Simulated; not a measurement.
# twin(10-11) boundary in hcp Ru with vacancy (substitutional): structure and resistance, part 2 of 2

How much does the twin(10-11) boundary in hcp Ru with vacancy (substitutional) reflect electrons?

unnamed code; plane-wave DFT, PBE, PAW files; relaxation of a bicrystal slab with its lowest layers held (the session's first sound run).

So far. Step 2 (Relaxing the bicrystal): The largest force component on a free atom ends at 0.030 eV/Å, under the tolerance of 0.03, after 9 steps.

## Step 3: Transmission across the boundary

Bulk layers of each grain are laid under and over the relaxed boundary, and a lead is named in the middle of each, away from the free faces. The mesh across the current, 24×24, is finer than the density's, because channels open and close sharply across the zone. Energies from -0.1 to 0.1 eV in steps of 0.05 eV are too few for the program's thermal sum, so it prints no conductance; for a metal the transmission near the Fermi level serves, at a fraction of the cost.

This step: plane-wave DFT, PBE, PAW files; ballistic transport by layer matching (Landauer), zero bias; boundary relaxed in a short slab, bulk layers laid on.

System of this step: twin(10-11) boundary in hcp Ru with vacancy (substitutional). The cell holds 43 atoms: 43 Ru. Its edges and angles: a = 5.065 Å, b = 2.706 Å, c = 50.970 Å, α = 90.0°, β = 90.0°, γ = 74.5°. It derives from Ru. Regions: lower grain, 18 atoms (18 Ru); boundary, 11 atoms (11 Ru); upper grain, 14 atoms (14 Ru). Vacuum lies along c.

Input file input.yaml:

```yaml
crystal:
  lattice:
    - [5.0651773167, 0.0, 0.0]
    - [0.7227144463, 2.6074963987, 0.0]
    - [0.0, 0.0, 50.9702753966]
  atoms:
    - { symbol: Ru, position: [3.515594724, -6.4661306952, 0.0784771118] }
    - { symbol: Ru, position: [2.9771836862, -7.1969251764, 0.0851987005] }
    - { symbol: Ru, position: [3.285128497, -5.8508975817, 0.1188066442] }
    - { symbol: Ru, position: [2.7467174592, -6.5816920629, 0.1255282329] }
    - { symbol: Ru, position: [3.05466227, -5.2356644683, 0.1591361765] }
    - { symbol: Ru, position: [2.5162512322, -5.9664589494, 0.1658577653] }
    - { symbol: Ru, position: [2.824196043, -4.6204313548, 0.1994657089] }
    - { symbol: Ru, position: [2.2857850052, -5.351225836, 0.2061872976] }
    - { symbol: Ru, position: [2.593729816, -4.0051982413, 0.2397952413] }
    - { symbol: Ru, position: [2.0553187782, -4.7359927225, 0.24651683] }
    - { symbol: Ru, position: [2.363263589, -3.3899651278, 0.2801247737] }
    - { symbol: Ru, position: [1.8248525512, -4.120759609, 0.2868463624] }
    - { symbol: Ru, position: [2.132797362, -2.7747320143, 0.320454306] }
    - { symbol: Ru, position: [1.5943863242, -3.5055264955, 0.3271758948] }
    - { symbol: Ru, position: [1.902331135, -2.1594989008, 0.3607838384] }
    - { symbol: Ru, position: [1.3639200972, -2.890293382, 0.3675054272] }
    - { symbol: Ru, position: [1.671864908, -1.5442657873, 0.4011133708] }
    - { symbol: Ru, position: [1.1334538702, -2.2750602685, 0.4078349595] }
    - { symbol: Ru, position: [0.441398681, 0.0709673262, 0.4414429032] }
    - { symbol: Ru, position: [0.9029876432, 0.3401728451, 0.4481644919] }
    - { symbol: Ru, position: [0.2109226242, 0.6862053546, 0.4819547385] }
    - { symbol: Ru, position: [0.6637861639, 0.9597735847, 0.4893822858] }
    - { symbol: Ru, position: [0.9804033729, 0.3014649802, 0.5214915169] }
    - { symbol: Ru, position: [0.4407070976, 0.5713131179, 0.5310997116] }
    - { symbol: Ru, position: [0.807492661, 0.8879203362, 0.5607357406] }
    - { symbol: Ru, position: [0.4430466361, 0.5701433486, 0.5906874994] }
    - { symbol: Ru, position: [0.9845760666, 0.2993786334, 0.5997692895] }
    - { symbol: Ru, position: [0.6676596028, 0.9578368653, 0.6319977237] }
    - { symbol: Ru, position: [0.2134814665, 0.6849259334, 0.6397130107] }
    - { symbol: Ru, position: [0.9018312428, -1.6592489548, 0.6728241052] }
    - { symbol: Ru, position: [1.4402422806, -0.9284544736, 0.679545694] }
    - { symbol: Ru, position: [1.1322974698, -2.2744820683, 0.7131536376] }
    - { symbol: Ru, position: [1.6707085076, -1.5436875871, 0.7198752263] }
    - { symbol: Ru, position: [1.3627636968, -2.8897151817, 0.75348317] }
    - { symbol: Ru, position: [1.9011747346, -2.1589207006, 0.7602047587] }
    - { symbol: Ru, position: [1.5932299238, -3.5049482952, 0.7938127024] }
    - { symbol: Ru, position: [2.1316409616, -2.7741538141, 0.8005342911] }
    - { symbol: Ru, position: [1.8236961508, -4.1201814087, 0.8341422347] }
    - { symbol: Ru, position: [2.3621071886, -3.3893869275, 0.8408638235] }
    - { symbol: Ru, position: [2.0541623778, -4.7354145222, 0.8744717671] }
    - { symbol: Ru, position: [2.5925734156, -4.004620041, 0.8811933558] }
    - { symbol: Ru, position: [2.2846286048, -5.3506476357, 0.9148012995] }
    - { symbol: Ru, position: [2.8230396426, -4.6198531545, 0.9215228882] }
kpoints:
  mp_grid: { grid: [10, 10, 1] }
hamiltonian:
  xc: pbe
scf:
  occupations: { method: fermi_dirac, width: 0.1 }
output:
  transmission:
    leads: [[10, 12], [33, 35]]
    kmesh: [24, 24]
    e_range: [-0.1, 0.1]
    de: 0.05
  write_potential: true
  write_density: true
  volumetric_format: npy
  elf: true
```

Command:

```
$ dft run input.yaml --threads 8 --pin off --max-ram 15360MiB --backend cpu --events-out ev --progress --plain --runs-dir out
```

Numbers of over 12 decimals in the logs are rounded to 6 here.

What it wrote:

```text
[...]
Crystal: 43 atoms, lattice volume = 673.186 Å³
Basis set: ecut = 420 eV, 13283 PW (Γ)
Bands: 413, of which v1, the nominal top of the filled ones, is band 344 counted from 1 (343 counted from 0)
Symmetry: 2 space group operations
[...]
k-points: 31 of 100 (time reversal used)
[...]
SCF iter   1: F=—  HF=-252777.651783 eV  |F-HF|=—  |Δ(HF+E_count)|=         —  Δρ=1.44e-2  dr2=6.61e1  ethr=1.77e-3  ⟨swp⟩=6.2  Hψ=42315  notcnv=0  defer=11
[...]
SCF iter   9: F=-252777.433926 eV  HF=-252777.433926 eV  |F-HF|=6.40e-8  |Δ(HF+E_count)|=   4.09e-8  Δρ=1.57e-6  dr2=7.65e-8  ethr=1.45e-11  ⟨swp⟩=8.3  Hψ=34119  notcnv=0
SCF 1 converged in 9 iterations: F = -252777.433926 eV  dr2 = 7.65e-8
[...]
transmission: 1040 of 10362 steps passed
transmission: 2076 of 10362 steps passed
[...]
transmission: 10362 of 10362 steps passed
WARN: The input density's exchange-correlation potential varies sharply where the density is thin. Do not read a vacuum level from v_tot or v_xc, or from such a field of the output density. On a cell that repeats whose density bears no net charge and no dipole along the vacuum's axis use v_es (v_loc + v_h of the components); under efield.dipole_correction with no amplitude use v_es + v_field, which holds any external [...]
SCF converged after 9 iterations
the last check of whether an eigenvalue changes by more than its tolerance under the output density was not made (no_room)
Free energy (F): -252777.433926 eV
[...]
Internal energy: -252776.051116 eV  (E = F + TS)
E sigma→0 (E₀):  -252776.742521 eV
Entropy (-TS):   -1.382810 eV (-32.158 meV/atom)
Fermi energy:    19.779260 eV
[...]
--- Band table (eV; the first three rows and the last of 31) ---
  k-point 0: bands = [... 340 lower, 19.2360, 19.2661, 19.2669, 19.2986, 19.3423, 19.3539, 19.3743, 19.3938, ... 65 higher]
  k-point 1: bands = [... 340 lower, 19.0813, 19.1014, 19.1407, 19.1545, 19.1707, 19.2118, 19.2367, 19.2799, ... 65 higher]
  k-point 2: bands = [... 340 lower, 18.9268, 18.9364, 18.9674, 18.9826, 19.0402, 19.0890, 19.1067, 19.1416, ... 65 higher]
  k-point 30: bands = [... 340 lower, 19.4951, 19.5897, 19.5912, 19.5941, 19.6466, 19.6699, 19.7277, 19.7517, ... 65 higher]
--- Transmission ---
  basis      : 117 plane waves across, 66 finite elements along
  points     : 157, standing for a mesh of 24 x 24
  energies   : 5 from -0.100000 to 0.100000 eV about the Fermi level, 0.050000 eV apart; the leads are filled to 0.000000 eV, and channels, transmission and decay are at 0.000000 eV
  crystal 0  : Ru2, at the sites [10, 12], period 2.0556 Å, over 21.58 Å; its Hamiltonian steps by up to 2.4 meV
    offset         : up to 0.0000 Å between an atom of the period and one for which it stands
    channels       : 2.791667e0 a spin
    conductance    : none, the energies end too early or step too widely for 300 K: set another output.transmission.e_range or a lower de, or, where they end at an eighth of basis.ecutwfc, a higher one
[...]
channels       : 2.798611e0 a spin
[...]
junction   : crystal 0 to crystal 1, 14.45 to 40.63 Å
    transmission   : 1.429209e0 a spin
[...]
```

Run time: 8.4 min. Hardware: 8 threads of Arm Neoverse V1, shared host; peak memory 12 GiB; 60 min of CPU time.

Reading the cycles: dr2 is the Hartree energy of the density residual (eV), the measure of convergence; HF is the Harris–Foulkes estimate of the energy, which meets the free energy F at convergence.

Numbers from this step:

| Item | Value |
| --- | --- |
| free energy | -252777.4339 eV |
| energy at zero smearing | -252776.7425 eV |
| Fermi energy | 19.78 eV |
| cell area | 13.21 Å² |
| transmission per spin nearest the Fermi level | 1.429 |
| open channels per spin nearest the Fermi level | 2.792 |
| open channels per spin, upper lead | 2.799 |
| step of the lead's potential | 2.4 meV |
| step of the upper lead's potential | 33.6 meV |

Per spin. Transmission, zone mean against energy, zero at the Fermi level:

```tsv
energy (eV)	transmission, zone mean
-0.1000	1.44
-0.0500	1.41
0.0000	1.43
0.0500	1.44
0.1000	1.46
```

Per spin. Open channels, zone mean against energy, zero at the Fermi level:

```tsv
energy (eV)	lead	upper lead
-0.1000	2.75	2.76
-0.0500	2.78	2.80
0.0000	2.79	2.80
0.0500	2.79	2.79
0.1000	2.76	2.76
```

Transmission over k1 and k2. At 0.0000 eV from the Fermi level.

Ten even steps from '0' (0.31) to '9' (3.43):
```
321222222123343345543343
111233321113423334333243
022244222012323211232321
112222211122222333222221
221221223211000330001123
421012455554100000145555
204402466653002200356664
223223466541022201456643
244234454443122134445443
464333355443444344553333
664456553788998873556544
675565548889998884556557
644565537889988735565446
433335544344434455333346
234454443122134445443244
234665410222014566432232
246665300220035666420440
455554100000145555421012
232110003300011232212212
112222233322222111222221
012323211232321022244222
134233343332431112333211
334334554334332122222212
343234443234343234443234
```
Columns: k1 (b1) from -0.5 to 0.458; rows upwards: k2 (b2) from -0.5 to 0.458.

Open channels over k1 and k2. At 0.0000 eV from the Fermi level.

Values, 12 rows by 16 columns, each cell a mean:
```
2.17 1.17 2.33 3.00 2.83 1.83 1.33 2.67 3.17 3.17 3.17 3.83 3.50 3.17 3.17 3.17
1.17 1.17 1.67 2.00 1.33 1.33 1.00 1.00 2.00 2.67 2.83 2.50 2.83 2.17 1.33 1.00
2.33 1.67 1.17 1.50 2.50 2.83 3.00 3.00 2.50 2.17 2.50 2.17 2.67 3.00 3.00 3.00
2.83 2.83 2.83 2.83 3.00 3.00 3.00 3.00 2.00 2.00 2.00 2.33 3.00 3.00 3.00 3.00
3.83 4.17 3.00 3.00 3.00 3.33 3.00 3.67 3.00 3.00 3.17 3.17 3.33 3.00 3.00 3.00
4.33 4.00 3.50 3.83 4.00 4.33 5.00 5.00 5.00 5.00 5.00 4.33 4.00 4.00 3.33 4.00
3.83 3.50 3.17 3.50 3.83 3.83 4.50 4.50 4.50 4.17 4.00 3.67 3.50 3.17 3.67 4.33
3.00 3.00 3.00 3.00 3.00 3.00 2.00 2.00 2.50 3.17 3.00 3.00 3.00 3.00 3.17 3.50
3.00 3.00 3.00 3.00 2.33 2.00 2.00 2.00 2.33 3.00 3.00 3.00 2.83 2.17 2.17 2.17
1.67 2.00 2.17 2.50 2.83 2.83 2.83 2.50 2.33 2.00 2.00 1.67 1.33 1.00 1.00 1.33
1.67 2.00 2.50 2.83 3.00 2.67 3.00 2.67 2.33 1.67 1.17 1.50 2.67 3.00 1.67 1.33
3.00 3.00 2.67 3.33 3.50 3.50 2.50 3.17 3.00 2.33 1.83 2.83 3.00 3.00 1.83 2.17
```
Columns: k1 (b1) from -0.5 to 0.458; rows upwards: k2 (b2) from -0.5 to 0.458.

Electrostatic potential energy in the ca plane at fractional y = 0.034, with atoms of Ru within 0.2 Å of it. With pseudopotentials it is smooth inside the atoms' cores, unlike the true potential.

Ten even steps from '0' (-57 eV) to '9' (25 eV), each cell a mean:
```
79988899852258999998657898778999878999999999
89999999840048999985103799999998777999999999
99998899863368999984001699888899878999999999
99998889987789999986324798523689999999999999
78999899999999989998778996100389999999999999
25899999877899999999999996000279999999999999
02799998521489999999999998411589999999999999
02799997200179999999998999877899999999999999
26899997300179987899988899999998889999999999
88988998633589853479988998888998889999999999
99877789888899720168999986457898889999999999
99865689998999741369999985226899899999999999
89876789987689876789889986346899889999999999
```
Columns run along c (16.0 Å, from fractional 0.69 to 1.00 of the cell; values clipped at the 3rd and 97th percentile), rows up along a (5.1 Å). Atoms in or near the plane, at fractional coordinates: Ru at (0.75, 0.36), Ru at (0.88, 0.59).

ELF in the ca plane at fractional y = 0.034, with atoms of Ru within 0.2 Å of it. It is the smooth field of the valence electrons, not physical close to the nuclei.

Ten even steps from '0' (0.00) to '9' (0.65), each cell a mean:
```
44434444369964433344665443443333444332110000
33444444479984443436998444444333454332100000
33333334358864433437999544344343444432100000
43333334434434433445897444698534334432100000
43444444444444444443443445978843433432100000
96444444344444444433344445968943444332100000
89433343699734444433444444899634444332100000
89433334888954444333343344454344444332100000
96443334898954434334443344444443443322100000
44433344588634468744433443333433443332100000
44445434344444589963433445774443443332100000
34356533444444489853434447996344444443210000
44345433335544445544333435885344444433110000
```
Columns run along c (16.0 Å, from fractional 0.69 to 1.00 of the cell), rows up along a (5.1 Å). Atoms in or near the plane, at fractional coordinates: Ru at (0.75, 0.36), Ru at (0.88, 0.59).

Valence density in the ca plane at fractional y = 0.034, with atoms of Ru within 0.2 Å of it. It is the smooth field of the valence electrons, not physical close to the nuclei.

Ten steps, logarithmic in the rise over the least value, from '0' (0.0 e/Å³) to '9' (9.2 e/Å³), each cell a mean:
```
43334433468864333334665434553323444210000000
43233333478874322236887533333223554310000000
32233333457764322347998533444333444210000000
32233433344443333335787434687533333210000000
43333333333333333333454335899743222110000000
86433333445433333222333336999842221100000000
98532234688743333222233334788642221100000000
98532224899853333322333333455433322100000000
86432234799853344433334333333333432100000000
43333333577643467753333333443334443110000000
33345533344333589863333345765334443110000000
33456543333333578753322346886433332210000000
43355533345543356543333346775333333210000000
```
Columns run along c (16.0 Å, from fractional 0.69 to 1.00 of the cell), rows up along a (5.1 Å). Atoms in or near the plane, at fractional coordinates: Ru at (0.75, 0.36), Ru at (0.88, 0.59).

Over the solved energies the transmission per spin lies between 1.41 and 1.46, out of 2.77 channels of the lead on average (up to 2.79). The log calls the step of a lead's potential too much.

## Step 4: Specific resistance

This step: plane-wave DFT, PBE, PAW files; ballistic transport by layer matching (Landauer), zero bias; specific resistance of the boundary.

Numbers from this step:

```yaml
area_resistance: 0.5737 fΩ m²
t_over_the_leads_mean_channel_count: 0.5168
```

Averaged over the energies near the Fermi level, 51.7 % of the channels pass, which makes 0.574 fΩ m².

By hand, with T and the leads' channels N averaged over the energies near the Fermi level: RA = A (h/2e²)(1/T − ½[1/N₁ + 1/N₂]) = 13.21×10⁻²⁰ m² × 12 906 Ω × (1/1.436 − ½[1/2.775 + 1/2.782]) = 0.574 fΩ m².

## Step 5: What came out

- specific resistance of the boundary: 0.574 fΩ m²
- share of channels that pass: 0.517

The boundary has a specific resistance of 0.57 fΩ m². The boundary reflects 48 % of the channels; 0.57 fΩ m² is 5.7×10⁻¹² Ω·cm². One vacancy in 13.2 Å² of boundary is a high coverage. Each plane of this narrow cell holds one atom, so the vacancy takes out a whole plane, and the boundary may close into another structure. One starting structure was relaxed; another shift or atom count at the boundary may lie lower. A lead's potential steps by up to 34 meV from period to period, which the log calls too much, so longer leads could move the result.

[Logs are printed without paths, hosts, clocks, repeated set-up lines and the standing remarks that a program may print on its own settings, such as how far it seeks lower states.]

[Hosts, paths, dates, database ids (printed as entryN), source tags and the programs' standing remarks are cut or masked in the printed files.]
